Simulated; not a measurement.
**Stack of F-CC-F chair under H-CC-H chair, upper layer turned by 180° in a perpendicular field**

The cell holds 8 atoms: 2 F, 4 C and 2 H. Cell: a = 2.530 Å, b = 2.530 Å, c = 26.075 Å, α = 90.0°, β = 90.0°, γ = 120.0°. Regions: layer 1: F-CC-F chair, 4 atoms (2 F and 2 C); layer 2: H-CC-H chair, 4 atoms (2 H and 2 C). Vacuum lies along c.

```xyz
8
Lattice="2.5304 0.0000 0.0000 -1.2652 2.1914 0.0000 0.0000 0.0000 26.0754" Properties=species:S:1:pos:R:3
F     1.2652    0.7305    9.0000
C     1.2652    0.7305   10.3528
C     0.0000    1.4609   10.8464
F     0.0000    1.4609   12.2010
H     1.2652    0.7305   14.3982
C     1.2652    0.7305   15.5132
C     0.0000    0.0000   15.9602
H     0.0000    0.0000   17.0754
```

| Property | Result |
| --- | --- |
| method | plane-wave DFT, LDA, built-in PAW (and 2 further levels or steps) |
| program | unnamed code |
| settings of one run | cutoff 420 eV, 24×24×1 k-mesh, smearing width 0.05 eV, 2 layers, stack of F-CC-F chair under H-CC-H chair, upper layer turned by 180° |
| cost | 10 runs, 12 min in all on 2 threads of Arm Neoverse N1, shared host (the runs of this entry) |
| notes | The program’s warnings: xc potential rough in thin density. Semilocal functionals give gaps that are too small, and excitons are not included. |
| gap without field | 0.262 eV |
| ionisation energy, upper face | 5.07 eV |
| electron affinity, upper face | 4.81 eV |
| step between the vacuum levels | 0.0804 eV |
| equivalent conductor thickness, atoms held | 7.30 Å |
| equivalent conductor thickness, atoms relaxed | 7.50 Å |

The induced dipole equals that of a perfect conductor 7.30 Å thick, while the outer atoms lie 8.08 Å apart; an out-of-plane ε follows only once a thickness t is chosen, by 1 − 1/ε = 7.30 Å / t. The two faces differ: the vacuum level above lies 0.08 eV higher than the one below.

[Logs are printed without paths, hosts, clocks, repeated set-up lines and the standing remarks that a program may print on its own settings, such as how far it seeks lower states.]

[Hosts, paths, dates, database ids (printed as entryN), source tags and the programs' standing remarks are cut or masked in the printed files.]

[Maps of the electrostatic potential energy from the program leave out the sawtooth potential of an applied field or a dipole correction, so their vacuum need not be flat; planar profiles and work functions include it.]
